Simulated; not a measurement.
# La on Os(0001): change of the work function, part 4 of 4

How does one ordered layer of La (fcc site) change the work function of Os(0001), and what dipole does each adsorbate carry?

Plane-wave DFT, LDA, built-in PAW.

So far, work function, upper face (eV): step 2 (the clean slab) 5.67; step 3 (adsorbate added) 2.38; step 5 (the slab at 0.25 ML, atoms frozen) 2.38; step 6 (the substrate of the 0.25 ML cell alone) 5.70; step 7 (the adsorbate layer of the 0.25 ML cell alone) 3.12.

## Step 10: Varying the input: efield.ramp_width = 0.04

This step: plane-wave DFT, LDA, built-in PAW.

System of this step: Os(0001). The cell holds 4 atoms: 4 Os. Its edges and angles: a = 2.740 Å, b = 2.740 Å, c = 24.490 Å, α = 90.0°, β = 90.0°, γ = 60.0°. Vacuum lies along c.

Another changed input: it repeats the earlier run at 0 ML with efield.ramp_width from 0.06 to 0.04.

File input.yaml:

```yaml
crystal:
  lattice:
    - [2.74, 0.0, 0.0]
    - [1.37, 2.3729096064, 0.0]
    - [0.0, 0.0, 24.48969]
  atoms:
    - { symbol: Os, position: [0.6666666667, 0.6666666667, 0.3675015894] }
    - { symbol: Os, position: [0.0, 0.0, 0.4558338631] }
    - { symbol: Os, position: [0.6666666667, 0.6666666667, 0.5441661369] }
    - { symbol: Os, position: [0.0, 0.0, 0.6324984106] }
kpoints:
  mp_grid: { grid: [13, 13, 1] }
hamiltonian:
  xc: lda
scf:
  occupations: { method: fermi_dirac, width: 0.1 }
  convergence: { dr2_threshold: 1.0e-08 }
efield:
  axis: 3
  dipole_correction: true
  ramp_position: 0.97
  ramp_width: 0.04
relax:
  f_tol: 0.02
  max_steps: 60
  constraints: [{ sites: [0, 1] }]
output:
  write_potential: true
  write_density: true
  volumetric_format: npy
```

Launch:

```console
$ dft run input.yaml --threads 4 --pin off --max-ram 6144MiB --backend cpu --events-out ev --progress --plain --runs-dir out
```

Numbers of over 12 decimals in the logs are rounded to 6 here.

Log:

```text
[...]
Crystal: 4 atoms, lattice volume = 159.226 Å³
Basis set: ecut = 420 eV, 3123 PW (Γ)
Bands: 39, of which v1, the nominal top of the filled ones, is band 32 counted from 1 (31 counted from 0)
Symmetry: 6 space group operations
k-points: 21 of 169 (time reversal used)
[...]
SCF iter   1: F=—  HF=-44470.939261 eV  |F-HF|=—  |Δ(HF+E_count)|=         —  Δρ=6.93e-3  dr2=2.66e-1  ethr=1.77e-3  p=-0.000 e·Å  D=-1.76e-4 V/Å  ΔV_dip=0.00 eV  dr2_dipole=1.92e-5  V_vac-E_F(+/−)=5.72/5.72 eV  ⟨swp⟩=8.3  Hψ=4037  notcnv=0
[...]
SCF iter   8: F=-44470.930662 eV  HF=-44470.930662 eV  |F-HF|=9.60e-10  |Δ(HF+E_count)|=   6.00e-8  Δρ=1.45e-6  dr2=8.08e-9  ethr=1.56e-11  p=-0.000 e·Å  D=-7.37e-7 V/Å  ΔV_dip=0.00 eV  dr2_dipole=5.76e-11  V_vac-E_F(+/−)=5.73/5.73 eV  ⟨swp⟩=11.6  Hψ=6387  notcnv=0
SCF 1 converged in 8 iterations: F = -44470.930662 eV  dr2 = 8.08e-9
[...]
relax step   1: F+E_penalty+E_count = -44470.93066227 eV  Δ(F+E_penalty+E_count) = +0.000e0 eV  max|allowed force component| = 1.321e0 eV/Å  Δτ_max = 0.0000 Å  (8 SCF iters, accepted)
[...]
SCF iter   9: F=-44470.980086 eV  HF=-44470.980086 eV  |F-HF|=3.11e-9  |Δ(HF+E_count)|=   3.19e-8  Δρ=6.00e-7  dr2=1.21e-9  ethr=1.56e-11  p=0.004 e·Å  D=4.32e-3 V/Å  ΔV_dip=-0.11 eV  dr2_dipole=5.78e-12  V_vac-E_F(+/−)=5.61/5.71 eV  ⟨swp⟩=11.0  Hψ=6173  notcnv=0
SCF 2 converged in 9 iterations: F = -44470.980086 eV  dr2 = 1.21e-9
relax step   2: F+E_penalty+E_count = -44470.98008583 eV  Δ(F+E_penalty+E_count) = -4.942e-2 eV  max|allowed force component| = 1.110e0 eV/Å  Δτ_max = 0.1949 Å  (9 SCF iters, accepted)
SCF iter   1: F=—  HF=-44471.021285 eV  |F-HF|=—  |Δ(HF+E_count)|=         —  Δρ=2.81e-3  dr2=6.56e-2  ethr=1.01e-3  p=0.004 e·Å  D=4.32e-3 V/Å  ΔV_dip=-0.11 eV  dr2_dipole=1.80e-2  V_vac-E_F(+/−)=5.62/5.73 eV  ⟨swp⟩=4.0  Hψ=1799  notcnv=0
[...]
SCF iter   8: F=-44471.015384 eV  HF=-44471.015384 eV  |F-HF|=2.91e-10  |Δ(HF+E_count)|=   5.09e-8  Δρ=9.89e-7  dr2=2.88e-9  ethr=1.56e-11  p=0.002 e·Å  D=2.40e-3 V/Å  ΔV_dip=-0.06 eV  dr2_dipole=2.05e-10  V_vac-E_F(+/−)=5.67/5.73 eV  ⟨swp⟩=9.3  Hψ=6529  notcnv=0
SCF 3 converged in 8 iterations: F = -44471.015384 eV  dr2 = 2.88e-9
relax step   3: F+E_penalty+E_count = -44471.01538423 eV  Δ(F+E_penalty+E_count) = -3.530e-2 eV  max|allowed force component| = 7.069e-2 eV/Å  Δτ_max = 0.0510 Å  (8 SCF iters, accepted)
SCF iter   1: F=—  HF=-44471.015611 eV  |F-HF|=—  |Δ(HF+E_count)|=         —  Δρ=3.70e-4  dr2=1.25e-3  ethr=1.74e-5  p=0.002 e·Å  D=2.40e-3 V/Å  ΔV_dip=-0.06 eV  dr2_dipole=3.58e-4  V_vac-E_F(+/−)=5.67/5.73 eV  ⟨swp⟩=2.3  Hψ=1541  notcnv=0
[...]
SCF iter   7: F=-44471.015532 eV  HF=-44471.015532 eV  |F-HF|=2.04e-9  |Δ(HF+E_count)|=   2.31e-8  Δρ=8.52e-7  dr2=1.24e-9  ethr=1.56e-11  p=0.002 e·Å  D=2.24e-3 V/Å  ΔV_dip=-0.05 eV  dr2_dipole=2.29e-11  V_vac-E_F(+/−)=5.67/5.73 eV  ⟨swp⟩=10.3  Hψ=5720  notcnv=0
SCF 4 converged in 7 iterations: F = -44471.015532 eV  dr2 = 1.24e-9
relax step   4: F+E_penalty+E_count = -44471.01553168 eV  Δ(F+E_penalty+E_count) = -1.475e-4 eV  max|allowed force component| = 1.544e-2 eV/Å  Δτ_max = 0.0067 Å  (7 SCF iters, accepted)
[...]
SCF converged after 7 iterations
Free energy (F): -44471.015532 eV
[...]
Internal energy: -44470.898762 eV  (E = F + TS)
E sigma→0 (E₀):  -44470.957147 eV
Entropy (-TS):   -0.116769 eV (-29.192 meV/atom)
Fermi energy:    5.353868 eV
Dipole field:    D = 0.002249 V/Å  (p = 0.001979 e·Å, saw-weighted, corrected)
Work function:   Φ+ = 5.6723 eV   Φ− = 5.7273 eV
[...]
--- Forces (eV/Å), atoms counted from 1 ---
  atom   1  Os     0.00000000    -0.00000000     1.22769434
  atom   2  Os    -0.00000000     0.00000000    -1.20829197
  atom   3  Os    -0.00000000    -0.00000000    -0.00400098
  atom   4  Os    -0.00000000     0.00000000    -0.01544208
  max |Σ_I F_I| component: 4.07e-5 eV/Å
--- Band table (eV; the first three rows and the last of 21) ---
  k-point 0: bands = [... 28 lower, 2.9280, 3.1522, 3.1522, 4.4610, 4.4610, 4.7988, 5.8094, 5.8094, ... 3 higher]
  k-point 1: bands = [... 28 lower, 3.0818, 3.1586, 3.3157, 4.2366, 4.4106, 4.6765, 5.1089, 5.7433, ... 3 higher]
  k-point 2: bands = [... 28 lower, 3.1993, 3.4377, 3.7028, 3.7915, 4.2441, 4.5209, 4.9575, 5.6248, ... 3 higher]
  k-point 20: bands = [... 28 lower, 3.1420, 3.9349, 4.7410, 6.2039, 6.3236, 6.6785, 6.9941, 7.3114, ... 3 higher]
--- Relaxed structure (4 steps of the walk, 4 accepted, 0 SCFs on fresh bases) ---
  F+E_penalty+E_count = -44471.01553168 eV   max|allowed force component| = 1.544e-2 eV/Å
  atoms:
    - { symbol: Os, position: [0.666667, 0.666667, 0.3675015894] }
    - { symbol: Os, position: [0.0, 0.0, 0.4558338631] }
    - { symbol: Os, position: [0.666667, 0.666667, 0.542746] }
    - { symbol: Os, position: [-3.704473435399508e-18, 0, 0.626899] }
```

Run time: 10 s. Hardware: 4 threads of Arm Neoverse V2, shared host; peak memory 0.51 GiB; 40 s of CPU time.

The steps of the relaxation:

| step | energy less that of the first step (eV) | largest force component (eV/Å) |
| --- | --- | --- |
| 1 | 0.0000 | 1.3209 |
| 2 | -0.0494 | 1.1101 |
| 3 | -0.0847 | 0.0707 |
| 4 | -0.0849 | 0.0154 |

Forces are held to the 6 operations that the run works with; a distortion that breaks them can't arise in this run.

The atoms that moved most (Å):

| atom | dx | dy | dz | length |
| --- | --- | --- | --- | --- |
| Os4 | 0.000 | 0.000 | -0.137 | 0.137 |
| Os3 | 0.000 | 0.000 | -0.035 | 0.035 |

Final coordinates:

```xyz
4
Lattice="2.7400 0.0000 0.0000 1.3700 2.3729 0.0000 0.0000 0.0000 24.4897" Properties=species:S:1:pos:R:3
Os    2.7400    1.5819    9.0000
Os    0.0000    0.0000   11.1632
Os    2.7400    1.5819   13.2917
Os    0.0000    0.0000   15.3526
```

Numbers from this step:

- energy at zero smearing: -44470.9571 eV
- work function, upper face: 5.672 eV
- work function, lower face: 5.727 eV
- dipole along the normal: 0.001979 e·Å
- step between the vacuum levels: -0.05505 eV

| quantity | this run | earlier run | difference |
| --- | --- | --- | --- |
| work function, upper face (eV) | 5.672 | 5.672 | -5.8e-5 |
| work function, lower face (eV) | 5.727 | 5.727 | 6.0e-5 |
| dipole along the normal (e·Å) | 0.001979 | 0.001974 | 4.8e-6 |

Nothing in the table moves by 0.01 in its unit (for the dipole 0.5 % and 5e-5 e·Å).

## Step 11: What came out

```
work function of the clean face                                                           : 5.67 eV
work function at 0.25 ML                                                                  : 2.38 eV
dipole per adsorbate at 0.25 ML, positive end outwards                                    : 2.26 D
step of the potential from the moved charge at 0.25 ML, upper less lower side, atoms held : -3.29 eV
```

In words: La lowers the work function of Os(0001) at the lowest coverage, by 3.29 eV: the adsorbate layer has its positive end outwards. One coverage alone was completed, so no trend follows. The slab has 4 layers, at the tabulated experimental lattice constant, one starting site was run, and quantum-size effects of a slab this thin can reach one or two tenths of an eV. The main runs have no spin polarisation; a magnetic state could lie lower and would change these results.

[Logs are printed without paths, hosts, clocks, repeated set-up lines and the standing remarks that a program may print on its own settings, such as how far it seeks lower states.]

[Hosts, paths, dates, database ids (printed as entryN), source tags and the programs' standing remarks are cut or masked in the printed files.]

[Maps of the electrostatic potential energy from the program leave out the sawtooth potential of an applied field or a dipole correction, so their vacuum need not be flat; planar profiles and work functions include it.]
